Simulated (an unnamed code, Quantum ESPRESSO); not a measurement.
# Ballistic transmission: vacuum gap of 5.0 Å between two V(110) faces, part 2 of 4

Aim: the zero-bias transmission with pwcond for this junction: vacuum gap of 5.0 Å between two V(110) faces.

Quantum ESPRESSO 7.5; plane-wave DFT, PBE, GBRV ultrasoft pseudopotentials; cross-check by the unnamed code with PAW datasets.

So far. Step 2 (SCF with pw.x): The run needed 20 iterations to bring the estimated error under 1e-07 Ry; the largest force on any atom, held or free, is 0.30 eV/Å.

### 3. Transmission with pwcond.x

Level of this step: transmission by pwcond, lead and junction from one cell; plane-wave DFT, PBE, GBRV ultrasoft pseudopotentials (Quantum ESPRESSO).

prefixt takes both regions from one run: the lead from 0 to bdl, the scattering region from bdl to bds (units of alat). ikind = 1 puts the same lead on both sides. The program's T_tot counts both spins in a run without spin; the tables below give T per spin.

cond.in

```
&inputcond
  outdir = './out'
  prefixt = 'scf'
  tran_file = 'cond.dat'
  bdl = 1.4142135619
  bds = 12.2788425217
  ikind = 1
  ewind = 4.0
  epsproj = 1e-05
  nz1 = 7
  energy0 = 0.4
  denergy = -0.4
/
21
  0.00000000 0.00000000 0.01562500
  0.00000000 0.12500000 0.03125000
  0.00000000 0.25000000 0.03125000
  0.00000000 0.37500000 0.03125000
  0.00000000 0.50000000 0.01562500
  0.12500000 0.00000000 0.06250000
  0.12500000 0.25000000 0.06250000
  0.12500000 0.37500000 0.06250000
  0.12500000 0.50000000 0.06250000
  0.25000000 0.00000000 0.06250000
  0.25000000 0.12500000 0.03125000
  0.25000000 0.37500000 0.06250000
  0.25000000 0.50000000 0.06250000
  0.25000000 0.62500000 0.03125000
  0.37500000 0.00000000 0.06250000
  0.37500000 0.12500000 0.06250000
  0.37500000 0.50000000 0.06250000
  0.37500000 0.62500000 0.06250000
  0.50000000 0.00000000 0.03125000
  0.50000000 0.12500000 0.06250000
  0.50000000 0.25000000 0.03125000
3
```

Launch:

```console
$ OMP_NUM_THREADS=1 mpirun -n 4 pwcond.x -in cond.in > cond.out
```

Output:

```text
[banner, memory and clock lines left out]
Program PWCOND v.7.5 starts

          URL

     ./out/scf.save/

     IMPORTANT: XC functional enforced from input :
     Exchange-correlation= PBE
                           (   1   4   3   4   0   0   0)
     Any further DFT definition will be discarded
     Please, verify this is what you really want

     Check: negative core charge=   -0.000007

     negative rho (up, down):  1.733E-02 0.000E+00
     Reading collected, re-writing distributed wavefunctions

===== INPUT FILE containing all the regions =====

     GEOMETRY:

     lattice parameter (alat)  =       5.6503  a.u.
     the volume                =    1566.2194 (a.u.)^3
     the cross section         =      22.5749 (a.u.)^2
     l of the unit cell        =      12.2788 (alat)
     number of atoms/cell      =           16
     number of atomic types    =            1

     crystal axes: (cart. coord. in units of alat)
               a(1) = (  1.0000  0.0000  0.0000 )
               a(2) = (  0.5000  0.7071  0.0000 )
               a(3) = (  0.0000  0.0000 12.2788 )

   Cartesian axes

     site n.     atom                  positions (alat units)
          1        V      tau(  1)=(  0.0000  0.0000 12.2788  )
          2        V      tau(  2)=(  0.5000  0.0000  0.7071  )
          3        V      tau(  3)=(  0.0000  0.0000  1.4142  )
          4        V      tau(  4)=(  0.5000  0.0000  2.1213  )
          5        V      tau(  5)=(  0.0000  0.0000  2.8284  )
          6        V      tau(  6)=(  0.5000  0.0000  3.5355  )
          7        V      tau(  7)=(  0.0000  0.0000  4.2426  )
          8        V      tau(  8)=(  0.5000  0.0000  4.9497  )
          9        V      tau(  9)=(  0.0000  0.0000  6.6220  )
         10        V      tau( 10)=(  0.5000  0.0000  7.3291  )
         11        V      tau( 11)=(  0.0000  0.0000  8.0362  )
         12        V      tau( 12)=(  0.5000  0.0000  8.7433  )
         13        V      tau( 13)=(  0.0000  0.0000  9.4504  )
         14        V      tau( 14)=(  0.5000  0.0000 10.1575  )
         15        V      tau( 15)=(  0.0000  0.0000 10.8646  )
         16        V      tau( 16)=(  0.5000  0.0000 11.5717  )

     nr1s                      =           24
     nr2s                      =           20
     nr3s                      =          288
     nr1sx                     =           24
     nr2sx                     =           20
     nr3sx                     =          288
     nr1                       =           25
     nr2                       =           24
     nr3                       =          320
     nr1x                      =           25
     nr2x                      =           24
     nr3x                      =          320

 _______________________________
  Radii of nonlocal spheres:

     type       ibeta     ang. mom.          radius (alat units)
       V          1         0                    0.3203
       V          2         0                    0.3203
       V          3         1                    0.3203
       V          4         1                    0.3203
       V          5         2                    0.3203
       V          6         2                    0.3203
----- General information -----

--- T calc. with identical leads (ikind=1) ---

     nrx                       =           24
     nry                       =           20
     nz1                       =            7

     energy0               =         4.0E-01
     denergy               =        -4.0E-01
     nenergy               =          3
     ecut2d                =         4.0E+01
     ewind                 =         4.0E+00
     epsproj               =         1.0E-05

     number of k_|| points=   21
                       cryst. coord.
        k(    1) = (   0.0000000   0.0000000), wk =   0.0156250
        k(    2) = (   0.0000000   0.1250000), wk =   0.0312500
        k(    3) = (   0.0000000   0.2500000), wk =   0.0312500
        k(    4) = (   0.0000000   0.3750000), wk =   0.0312500
        k(    5) = (   0.0000000   0.5000000), wk =   0.0156250
        k(    6) = (   0.1250000   0.0000000), wk =   0.0625000
        k(    7) = (   0.1250000   0.2500000), wk =   0.0625000
        k(    8) = (   0.1250000   0.3750000), wk =   0.0625000
        k(    9) = (   0.1250000   0.5000000), wk =   0.0625000
        k(   10) = (   0.2500000   0.0000000), wk =   0.0625000
        k(   11) = (   0.2500000   0.1250000), wk =   0.0312500
        k(   12) = (   0.2500000   0.3750000), wk =   0.0625000
        k(   13) = (   0.2500000   0.5000000), wk =   0.0625000
        k(   14) = (   0.2500000   0.6250000), wk =   0.0312500
        k(   15) = (   0.3750000   0.0000000), wk =   0.0625000
        k(   16) = (   0.3750000   0.1250000), wk =   0.0625000
        k(   17) = (   0.3750000   0.5000000), wk =   0.0625000
        k(   18) = (   0.3750000   0.6250000), wk =   0.0625000
        k(   19) = (   0.5000000   0.0000000), wk =   0.0312500
        k(   20) = (   0.5000000   0.1250000), wk =   0.0625000
        k(   21) = (   0.5000000   0.2500000), wk =   0.0312500
----- Information about left/right lead -----

     nocros                   =           18
     noins                    =           18
     norb                     =           54
     norbf                    =          270
     nrz                      =           33

      iorb      type   ibeta   ang. mom.   m       position (alat)
        1        1       1        0        1   taunew(   1)=(  0.0000  0.0000  0.0000)
        2        1       2        0        1   taunew(   2)=(  0.0000  0.0000  0.0000)
        3        1       3        1        1   taunew(   3)=(  0.0000  0.0000  0.0000)
        4        1       3        1        2   taunew(   4)=(  0.0000  0.0000  0.0000)
        5        1       3        1        3   taunew(   5)=(  0.0000  0.0000  0.0000)
        6        1       4        1        1   taunew(   6)=(  0.0000  0.0000  0.0000)
        7        1       4        1        2   taunew(   7)=(  0.0000  0.0000  0.0000)
        8        1       4        1        3   taunew(   8)=(  0.0000  0.0000  0.0000)
        9        1       5        2        1   taunew(   9)=(  0.0000  0.0000  0.0000)
       10        1       5        2        2   taunew(  10)=(  0.0000  0.0000  0.0000)
       11        1       5        2        3   taunew(  11)=(  0.0000  0.0000  0.0000)
       12        1       5        2        4   taunew(  12)=(  0.0000  0.0000  0.0000)
       13        1       5        2        5   taunew(  13)=(  0.0000  0.0000  0.0000)
       14        1       6        2        1   taunew(  14)=(  0.0000  0.0000  0.0000)
[...]
236        1       2        0        1   taunew( 236)=(  0.5000  0.0000 10.1575)
      237        1       3        1        1   taunew( 237)=(  0.5000  0.0000 10.1575)
      238        1       3        1        2   taunew( 238)=(  0.5000  0.0000 10.1575)
      239        1       3        1        3   taunew( 239)=(  0.5000  0.0000 10.1575)
      240        1       4        1        1   taunew( 240)=(  0.5000  0.0000 10.1575)
      241        1       4        1        2   taunew( 241)=(  0.5000  0.0000 10.1575)
      242        1       4        1        3   taunew( 242)=(  0.5000  0.0000 10.1575)
      243        1       5        2        1   taunew( 243)=(  0.5000  0.0000 10.1575)
      244        1       5        2        2   taunew( 244)=(  0.5000  0.0000 10.1575)
      245        1       5        2        3   taunew( 245)=(  0.5000  0.0000 10.1575)
      246        1       5        2        4   taunew( 246)=(  0.5000  0.0000 10.1575)
      247        1       5        2        5   taunew( 247)=(  0.5000  0.0000 10.1575)
      248        1       6        2        1   taunew( 248)=(  0.5000  0.0000 10.1575)
      249        1       6        2        2   taunew( 249)=(  0.5000  0.0000 10.1575)
      250        1       6        2        3   taunew( 250)=(  0.5000  0.0000 10.1575)
      251        1       6        2        4   taunew( 251)=(  0.5000  0.0000 10.1575)
      252        1       6        2        5   taunew( 252)=(  0.5000  0.0000 10.1575)
      253        1       1        0        1   taunew( 253)=(  0.0000  0.0000 10.8646)
      254        1       2        0        1   taunew( 254)=(  0.0000  0.0000 10.8646)
      255        1       3        1        1   taunew( 255)=(  0.0000  0.0000 10.8646)
      256        1       3        1        2   taunew( 256)=(  0.0000  0.0000 10.8646)
      257        1       3        1        3   taunew( 257)=(  0.0000  0.0000 10.8646)
      258        1       4        1        1   taunew( 258)=(  0.0000  0.0000 10.8646)
      259        1       4        1        2   taunew( 259)=(  0.0000  0.0000 10.8646)
      260        1       4        1        3   taunew( 260)=(  0.0000  0.0000 10.8646)
      261        1       5        2        1   taunew( 261)=(  0.0000  0.0000 10.8646)
      262        1       5        2        2   taunew( 262)=(  0.0000  0.0000 10.8646)
      263        1       5        2        3   taunew( 263)=(  0.0000  0.0000 10.8646)
      264        1       5        2        4   taunew( 264)=(  0.0000  0.0000 10.8646)
      265        1       5        2        5   taunew( 265)=(  0.0000  0.0000 10.8646)
      266        1       6        2        1   taunew( 266)=(  0.0000  0.0000 10.8646)
      267        1       6        2        2   taunew( 267)=(  0.0000  0.0000 10.8646)
      268        1       6        2        3   taunew( 268)=(  0.0000  0.0000 10.8646)
      269        1       6        2        4   taunew( 269)=(  0.0000  0.0000 10.8646)
      270        1       6        2        5   taunew( 270)=(  0.0000  0.0000 10.8646)
 ngper, shell number =           69          18
 ngper, n2d =           69          56
---  E-Ef =    0.4000000  k =    0.0000000   0.0000000
---  ie =          1  ik =          1
 Nchannels of the left tip =            3
 Right moving states:
   k1(2pi/a)   k2(2pi/a)   E-Ef (eV)
  -0.0768426   0.0000000   0.4000000
  -0.1605440  -0.0000125   0.4000000
  -0.2743629   0.0000106   0.4000000
 Left moving states:
   k1(2pi/a)   k2(2pi/a)   E-Ef (eV)
   0.0768426   0.0000000   0.4000000
   0.1605440  -0.0000125   0.4000000
   0.2743629   0.0000106   0.4000000

 to transmit
 Band j to band i transmissions and reflections:
    j         i     |T_ij|^2    |R_ij|^2

    1 -->     1     0.00000     1.00000
    1 -->     2     0.00000     0.00000
    1 -->     3     0.00000     0.00000
   Total T_j, R_j =    0.00000  1.00000

    2 -->     1     0.00000     0.00000
    2 -->     2     0.00005     0.98538
    2 -->     3     0.00742     0.00715
   Total T_j, R_j =    0.00747  0.99253

    3 -->     1     0.00000     0.00000
    3 -->     2     0.00654     0.00716
    3 -->     3     0.98502     0.00128
   Total T_j, R_j =    0.99156  0.00844

E-Ef(ev), T(x2 spins) =    0.4000000   1.9980646
---  E-Ef =    0.0000000  k =    0.0000000   0.0000000
---  ie =          2  ik =          1
 Nchannels of the left tip =            3
 Right moving states:
   k1(2pi/a)   k2(2pi/a)   E-Ef (eV)
  -0.3303780   0.0000000   0.0000000
  -0.3933998   0.0000290   0.0000000
  -0.4890609  -0.0000246   0.0000000
 Left moving states:
   k1(2pi/a)   k2(2pi/a)   E-Ef (eV)
   0.3303780   0.0000000   0.0000000
   0.3933998   0.0000290   0.0000000
   0.4890609  -0.0000246   0.0000000

 to transmit
 Band j to band i transmissions and reflections:
    j         i     |T_ij|^2    |R_ij|^2

    1 -->     1     0.00000     1.00000
    1 -->     2     0.00000     0.00000
    1 -->     3     0.00000     0.00000
   Total T_j, R_j =    0.00000  1.00000

    2 -->     1     0.00000     0.00000
    2 -->     2     0.33360     0.12138
    2 -->     3     0.16886     0.37615
   Total T_j, R_j =    0.50247  0.49753

    3 -->     1     0.00000     0.00000
    3 -->     2     0.16950     0.37620
    3 -->     3     0.08607     0.36823
   Total T_j, R_j =    0.25557  0.74443

E-Ef(ev), T(x2 spins) =    0.0000000   1.5160810
---  E-Ef =   -0.4000000  k =    0.0000000   0.0000000
---  ie =          3  ik =          1
 Nchannels of the left tip =            1
 Right moving states:
   k1(2pi/a)   k2(2pi/a)   E-Ef (eV)
  -0.4969808   0.0000001  -0.4000000
 Left moving states:
   k1(2pi/a)   k2(2pi/a)   E-Ef (eV)
   0.4969808   0.0000001  -0.4000000

 to transmit
 Band j to band i transmissions and reflections:
    j         i     |T_ij|^2    |R_ij|^2

    1 -->     1     0.00000     1.00000
   Total T_j, R_j =    0.00000  1.00000

E-Ef(ev), T(x2 spins) =   -0.4000000   0.0000030
 ngper, shell number =           70          39
 ngper, n2d =           70          55
[... further energies and points left out ...]
---  E-Ef =    0.4000000  k =    0.5000000   0.2500000
---  ie =          1  ik =         21
 Nchannels of the left tip =            1
 Right moving states:
   k1(2pi/a)   k2(2pi/a)   E-Ef (eV)
  -0.1727523  -0.0000028   0.4000000
 Left moving states:
   k1(2pi/a)   k2(2pi/a)   E-Ef (eV)
   0.1727523  -0.0000028   0.4000000

 to transmit
 Band j to band i transmissions and reflections:
    j         i     |T_ij|^2    |R_ij|^2

    1 -->     1     0.01566     0.98434
   Total T_j, R_j =    0.01566  0.98434

E-Ef(ev), T(x2 spins) =    0.4000000   0.0313228
---  E-Ef =    0.0000000  k =    0.5000000   0.2500000
---  ie =          2  ik =         21
 Nchannels of the left tip =            1
 Right moving states:
   k1(2pi/a)   k2(2pi/a)   E-Ef (eV)
  -0.2897890  -0.0000056   0.0000000
 Left moving states:
   k1(2pi/a)   k2(2pi/a)   E-Ef (eV)
   0.2897890  -0.0000056   0.0000000

 to transmit
 Band j to band i transmissions and reflections:
    j         i     |T_ij|^2    |R_ij|^2

    1 -->     1     0.03731     0.96269
   Total T_j, R_j =    0.03731  0.96269

E-Ef(ev), T(x2 spins) =    0.0000000   0.0746177
---  E-Ef =   -0.4000000  k =    0.5000000   0.2500000
---  ie =          3  ik =         21
 Nchannels of the left tip =            1
 Right moving states:
   k1(2pi/a)   k2(2pi/a)   E-Ef (eV)
  -0.4584131  -0.0000093  -0.4000000
 Left moving states:
   k1(2pi/a)   k2(2pi/a)   E-Ef (eV)
   0.4584131  -0.0000093  -0.4000000

 to transmit
 Band j to band i transmissions and reflections:
    j         i     |T_ij|^2    |R_ij|^2

    1 -->     1     0.15615     0.84385
   Total T_j, R_j =    0.15615  0.84385

E-Ef(ev), T(x2 spins) =   -0.4000000   0.3122958
   T_tot     0.40000      0.22908E+00
   T_tot     0.00000      0.44540E+00
   T_tot    -0.40000      0.33135E+00

Note: The following floating-point exceptions are signalling: IEEE_UNDERFLOW_FLAG
Note: The following floating-point exceptions are signalling: IEEE_UNDERFLOW_FLAG
Note: The following floating-point exceptions are signalling: IEEE_UNDERFLOW_FLAG
Note: The following floating-point exceptions are signalling: IEEE_UNDERFLOW_FLAG
```

This step gave:

| Quantity | Value |
| --- | --- |
| lead channels at the Fermi level, one spin | 1.703 |
| transmission at the Fermi level, one spin | 0.2227 |
| conductance | 0.2227 G₀ |

Per spin; mean over the k mesh across the current. The open channels, zone mean by energy, zero at the Fermi level:

| energy (eV) | open channels, zone mean |
| --- | --- |
| -0.400 | 1.39 |
| 0.000 | 1.70 |
| 0.400 | 1.14 |

Per spin; mean over the k mesh across the current. Table of transmission, zone mean by energy, zero at the Fermi level:

| energy (eV) | transmission, zone mean |
| --- | --- |
| -0.400 | 0.166 |
| 0.000 | 0.223 |
| 0.400 | 0.115 |

At 0.000 eV; k in fractions of b1, b2. Transmission by k point:

| k1 | k2 | weight | t | channels |
| --- | --- | --- | --- | --- |
| 0 | 0 | 0.01562 | 0.758 | 3 |
| 0 | 0.125 | 0.03125 | 0.09483 | 3 |
| 0 | 0.25 | 0.03125 | 6.00e-6 | 1 |
| 0 | 0.375 | 0.03125 | 0.01207 | 2 |
| 0 | 0.5 | 0.01562 | 0.001665 | 2 |
| 0.125 | 0 | 0.0625 | 0.9782 | 3 |
| 0.125 | 0.25 | 0.0625 | 0.9858 | 2 |
| 0.125 | 0.375 | 0.0625 | 0.5326 | 1 |
| 0.125 | 0.5 | 0.0625 | 0.001705 | 2 |
| 0.25 | 0 | 0.0625 | 0 | 0 |
| 0.25 | 0.125 | 0.03125 | 0.9647 | 3 |
| 0.25 | 0.375 | 0.0625 | 0 | 0 |
| 0.25 | 0.5 | 0.0625 | 0.04938 | 1 |
| 0.25 | 0.625 | 0.03125 | 0.00313 | 2 |
| 0.375 | 0 | 0.0625 | 0.1374 | 2 |
| 0.375 | 0.125 | 0.0625 | 0.03133 | 2 |
| 0.375 | 0.5 | 0.0625 | 0.01968 | 2 |
| 0.375 | 0.625 | 0.0625 | 0.04106 | 1 |
| 0.5 | 0 | 0.03125 | 0.01482 | 2 |
| 0.5 | 0.125 | 0.0625 | 0.03274 | 3 |
| 0.5 | 0.25 | 0.03125 | 0.03731 | 1 |

The run is unpolarised; a magnetic state was not tried, may lie lower and would change T.

At no point does T exceed the number of channels.

(Part 2 of 4 ends here.)

[Logs are printed without paths, hosts, clocks, repeated set-up lines and the standing remarks that a program may print on its own settings, such as how far it seeks lower states.]

[Hosts, paths, dates, database ids (printed as entryN), source tags and the programs' standing remarks are cut or masked in the printed files.]

[Maps of the electrostatic potential energy from the unnamed code leave out the sawtooth potential of an applied field or a dipole correction, so their vacuum need not be flat; planar profiles and work functions include it.]
